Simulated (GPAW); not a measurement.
# Work function of 1T-BiSI monolayer at several levels, part 2 of 2

Aim: the work function of both faces of 1T-BiSI monolayer, and its spread over functionals and bases. Where a layer proves gapped, the work function hangs on where the smearing puts the Fermi level, and the band edges take its place.

GPAW 26.7.0; GPAW, PAW setups; layer in a repeated cell with vacuum, relaxation of atoms and in-plane cell (the session's first sound run).

So far, upper work function (eV): step 3 (the slab's potential, PBE, GPAW) 5.52; step 4 (self-consistent run: xc = "vdW-DF2", GPAW, PAW setups, GPAW) 5.89; step 5 (self-consistent run: xc = "RPBE") 5.41; step 6 (OptPBE vdW: xc = "optPBE-vdW", GPAW, PAW setups, GPAW) 5.72; step 7 (self-consistent run: xc = "LDA") 5.79.

## Step 8: Self-consistent run: xc = "revPBE"

The same geometry under revPBE, to see how far the functional moves the levels against the vacuum.

The input, run.py:

```python
import json
import numpy as np
from ase import Atoms
from gpaw import GPAW, PW

slab = Atoms(
    ['I', 'Bi', 'S'],
    positions=[
        [2.09468, 1.20936, 8.00000],
        [-0.00000, 0.00000, 10.18494],
        [0.00000, 2.41872, 11.52005]],
    cell=[[4.18935, -0.0, 0.0], [-2.09468, 3.62808, 0.0], [0.0, 0.0, 19.52]],
    pbc=[True, True, False])

slab.calc = GPAW(mode=PW(400), xc='revPBE', kpts={'size': (9, 9, 1), 'gamma': True},
                 occupations={'name': 'fermi-dirac', 'width': 0.05}, nbands='160%',
                 convergence={'density': 1e-05}, maxiter=200,
                 poissonsolver={'dipolelayer': 'xy'},
                 symmetry={'tolerance': 1e-3}, txt='slab.txt')
result = {}
energy = slab.get_potential_energy()
fermi = slab.calc.get_fermi_level()
v = slab.calc.get_electrostatic_potential().mean((0, 1)) - fermi
n = slab.calc.get_pseudo_density().mean((0, 1))
L = slab.cell[2, 2]
z = np.arange(len(v)) * L / len(v)
low, high = slab.positions[:, 2].min(), slab.positions[:, 2].max()
below, above = np.interp([low - 5.8, high + 5.8], z, v)
slopes = [np.interp(x, z, np.gradient(v, z)) for x in (low - 5.8, high + 5.8)]
eps = np.array([[slab.calc.get_eigenvalues(k, s) for k in range(len(slab.calc.get_ibz_k_points()))]
                for s in range(slab.calc.get_number_of_spins())]) - fermi
top, bottom = eps[eps < 0].max(), eps[eps > 0].min()
dipole = slab.get_dipole_moment()[2]
print(f'energy {energy:.4f} eV, Fermi level {fermi:.4f} eV, dipole {dipole:.5f} e A')
print(f'potential 5.8 A off the faces, from the Fermi level: lower {below:.4f} eV, upper {above:.4f} eV')
print(f'slope of the potential there: lower {slopes[0]:.5f}, upper {slopes[1]:.5f} eV/A')
print(f'nearest levels on the mesh: {top:.4f} and {bottom:.4f} eV')
print('magnetic moment', round(slab.get_magnetic_moment(), 3))
result.update(energy=energy, fermi=fermi, dipole=dipole, below=below, above=above, slopes=slopes, edges=[top, bottom],
              z=z.tolist(), v=v.tolist(), n=n.tolist(), positions=slab.positions.tolist(),
              forces=slab.get_forces(apply_constraint=False).tolist(), moments=slab.get_magnetic_moments().tolist())
json.dump(result, open('result.json', 'w'))
```

Run with:

```sh
> OMP_NUM_THREADS=1 OPENBLAS_NUM_THREADS=1 python run.py
```

Elapsed: 26 s, on 1 thread of Arm Neoverse V1, shared host; peak memory 0.22 GiB.

This step gave:

| Item | Value |
| --- | --- |
| dipole along the normal | -0.03479 e·Å |
| levels nearest the Fermi level on the mesh | -1.053, 0.9383 eV from the Fermi level |
| upper work function | 5.410 eV |
| lower work function | 4.995 eV |
| upper ionisation energy | 6.464 eV |

Electrostatic potential energy of an electron (without an applied field's), less the Fermi level, planar mean against z:

z (Å), electrostatic potential energy of an electron (without an applied field's), less the Fermi level, planar mean (eV) and a bar from the least value:
```
      0.0        5.2 ##############################
      0.5        5.0 #############################
      1.0        5.0 #############################
      1.5        5.0 #############################
      2.0        5.0 #############################
      2.5        5.0 #############################
      3.0        5.0 #############################
      3.5        5.0 #############################
      4.0        5.0 #############################
      4.5        5.0 #############################
      5.0        5.0 #############################
      5.5        5.0 #############################
      6.0        4.9 #############################
      6.5        4.4 ############################
      7.0        2.4 #########################
      7.5       -4.9 ##############
      8.0      -13.8 
      8.5       -5.8 #############
      9.0       -0.4 #####################
      9.5       -3.8 ################
     10.0      -13.2 #
     10.5      -11.5 ####
     11.0       -6.1 ############
     11.5      -10.3 #####
     12.0       -1.2 ####################
     12.5        3.9 ############################
     13.0        5.1 #############################
     13.5        5.3 ##############################
     14.0        5.4 ##############################
     14.5        5.4 ##############################
     15.0        5.4 ##############################
     15.5        5.4 ##############################
     16.0        5.4 ##############################
     16.5        5.4 ##############################
     17.0        5.4 ##############################
     17.5        5.4 ##############################
     18.0        5.4 ##############################
     18.5        5.4 ##############################
     19.0        5.4 ##############################
```

The highest filled level lies 1.05 eV under the Fermi level, so the ionisation energy from the upper face is 5.410 + 1.05 = 6.464 eV, against 6.544 eV in the base run.

## Step 9: Real-space grid: mode = "fd"

A real-space grid is a second complete basis, so it checks the plane-wave result.

run.py, as its differences from that of step 8:

```diff
@@ -3,3 +3,3 @@
 from ase import Atoms
-from gpaw import GPAW, PW
+from gpaw import GPAW
 
@@ -14,3 +14,3 @@
 
-slab.calc = GPAW(mode=PW(400), xc='revPBE', kpts={'size': (9, 9, 1), 'gamma': True},
+slab.calc = GPAW(mode='fd', h=0.18, xc='PBE', kpts={'size': (9, 9, 1), 'gamma': True},
                  occupations={'name': 'fermi-dirac', 'width': 0.05}, nbands='160%',
```

It took 89 s on 1 thread; peak memory 0.51 GiB.

This step gave:

```
dipole along the normal                    : -0.03467 e·Å
levels nearest the Fermi level on the mesh : -1.013, 0.9180 eV from the Fermi level
upper work function                        : 5.528 eV
lower work function                        : 5.115 eV
upper ionisation energy                    : 6.541 eV
```

Table of electrostatic potential energy of an electron (without an applied field's), less the Fermi level, planar mean by z:

| z (Å) | electrostatic potential energy of an electron (without an applied field's), less the Fermi level, planar mean (eV) |
| --- | --- |
| 0.0 | 5.32 |
| 0.5 | 5.12 |
| 1.0 | 5.12 |
| 1.5 | 5.12 |
| 2.0 | 5.12 |
| 2.5 | 5.12 |
| 3.0 | 5.12 |
| 3.5 | 5.12 |
| 4.0 | 5.11 |
| 4.5 | 5.11 |
| 5.0 | 5.11 |
| 5.5 | 5.09 |
| 6.0 | 4.98 |
| 6.5 | 4.52 |
| 7.0 | 2.49 |
| 7.5 | -4.81 |
| 8.0 | -13.7 |
| 8.5 | -5.63 |
| 9.0 | -0.228 |
| 9.5 | -3.64 |
| 10.0 | -13.1 |
| 10.5 | -11.4 |
| 11.0 | -6.00 |
| 11.5 | -10.2 |
| 12.0 | -1.16 |
| 12.5 | 3.97 |
| 13.0 | 5.19 |
| 13.5 | 5.45 |
| 14.0 | 5.51 |
| 14.5 | 5.52 |
| 15.0 | 5.53 |
| 15.5 | 5.53 |
| 16.0 | 5.53 |
| 16.5 | 5.53 |
| 17.0 | 5.53 |
| 17.5 | 5.53 |
| 18.0 | 5.53 |
| 18.5 | 5.53 |
| 19.0 | 5.53 |

The highest filled level lies 1.01 eV under the Fermi level, so the ionisation energy from the upper face is 5.528 + 1.01 = 6.541 eV, against 6.544 eV in the base run.

## Step 10: Atomic orbitals: mode = "lcao"

Atom-centred orbitals end a few angstrom from the surface, which tests how much the density's tail matters.

run.py, as its differences from that of step 9:

```diff
@@ -14,4 +14,4 @@
 
-slab.calc = GPAW(mode='fd', h=0.18, xc='PBE', kpts={'size': (9, 9, 1), 'gamma': True},
-                 occupations={'name': 'fermi-dirac', 'width': 0.05}, nbands='160%',
+slab.calc = GPAW(mode='lcao', basis='dzp', h=0.18, xc='PBE', kpts={'size': (9, 9, 1), 'gamma': True},
+                 occupations={'name': 'fermi-dirac', 'width': 0.05}, nbands='120%',
                  convergence={'density': 1e-05}, maxiter=200,
```

The job ended after 19 s (1 thread; peak memory 0.28 GiB).

This step gave:

```yaml
dipole_along_the_normal: -0.03895 e·Å
levels_nearest_the_fermi_level_on_the_mesh: -1.023, 0.9461 eV from the Fermi level
upper_work_function: 5.387 eV
lower_work_function: 4.924 eV
upper_ionisation_energy: 6.411 eV
```

The highest filled level lies 1.02 eV under the Fermi level, so the ionisation energy from the upper face is 5.387 + 1.02 = 6.411 eV, against 6.544 eV in the base run.

## Step 11: Cost and result by level

Times are for 1 thread of Arm Neoverse V1, shared host. Results by setting:

| no. | run | upper ionisation energy (eV) | time | memory (GiB) |
| --- | --- | --- | --- | --- |
| 1 | pw | 6.544 | 26 s | 0.22 |
| 2 | vdW DF2 | 6.904 | 36 s | 0.42 |
| 3 | RPBE | 6.470 | 26 s | 0.22 |
| 4 | optPBE vdW | 6.751 | 36 s | 0.42 |
| 5 | LDA | 6.744 | 25 s | 0.21 |
| 6 | revPBE | 6.464 | 26 s | 0.22 |
| 7 | fd | 6.541 | 89 s | 0.51 |
| 8 | lcao | 6.411 | 19 s | 0.28 |

## Step 12: Side by side

Results and costs are gathered.

This step: comparison of work functions, dipole and cost (GPAW 26.7.0).

Ladder, by row:

| step | code | work function, upper (eV) | work function, lower (eV) | dipole (e Å) | wall time (s) | peak memory (GiB) | threads |
| --- | --- | --- | --- | --- | --- | --- | --- |
| pw | GPAW | 5.524 | 5.109 | -0.03471 | 26.15 | 0.22 | 1 |
| vdW-DF2 | GPAW | 5.89 | 5.461 | -0.03602 | 36.12 | 0.42 | 1 |
| RPBE | GPAW | 5.408 | 4.989 | -0.0351 | 25.65 | 0.22 | 1 |
| optPBE-vdW | GPAW | 5.723 | 5.306 | -0.03492 | 35.96 | 0.42 | 1 |
| LDA | GPAW | 5.793 | 5.411 | -0.03199 | 24.63 | 0.21 | 1 |
| revPBE | GPAW | 5.41 | 4.995 | -0.03479 | 25.51 | 0.22 | 1 |
| fd | GPAW | 5.528 | 5.115 | -0.03467 | 88.81 | 0.51 | 1 |
| lcao | GPAW | 5.387 | 4.924 | -0.03895 | 18.9 | 0.28 | 1 |

## Step 13: Summary of results

| Property | Result |
| --- | --- |
| work function, upper and lower face (Fermi level placed in the gap by the smearing) | 5.524 and 5.109 eV |
| ionisation energy from the upper face (highest filled level on the mesh) | 6.54 eV |
| electron affinity from the upper face (lowest empty Kohn-Sham level on the mesh) | 4.61 eV |
| dipole along the normal | -0.0347 e Å |

With plane waves and PBE the ionisation energy from the upper face is 6.54 eV and the Kohn-Sham electron affinity 4.61 eV. The two faces differ by 0.41 eV, the step that the slab's dipole makes (e p/(ε0 A) gives 0.41 eV), so the dipole layer is needed. The levels nearest the Fermi level on the mesh lie 1.93 eV apart, so the slab is gapped there: the smearing puts the Fermi level inside the gap, and from either face the ionisation energy is the work function plus 1.0 eV. Both are Kohn-Sham levels on the mesh, and semilocal gaps are too small, so the affinity tends to come out too large and the ionisation energy too small. Work functions of a gapped slab move with the place of the Fermi level in the gap; over the runs without a planted fault the highest filled level on the mesh lies 6.41 (lcao) to 6.90 eV (vdW-DF2) under the upper vacuum level. With elements this heavy, spin-orbit coupling can move band edges by tenths of an eV. The relaxation of atoms and cell ran in a fully periodic cell without the dipole layer, so the atoms of this polar layer felt a small spurious field. The layer's cell and atoms come from the relaxation; spin-orbit coupling and temperature are left out.

[Logs are printed without paths, hosts, clocks, repeated set-up lines and the standing remarks that a program may print on its own settings, such as how far it seeks lower states.]

[Hosts, paths, dates, database ids (printed as entryN), source tags and the programs' standing remarks are cut or masked in the printed files.]
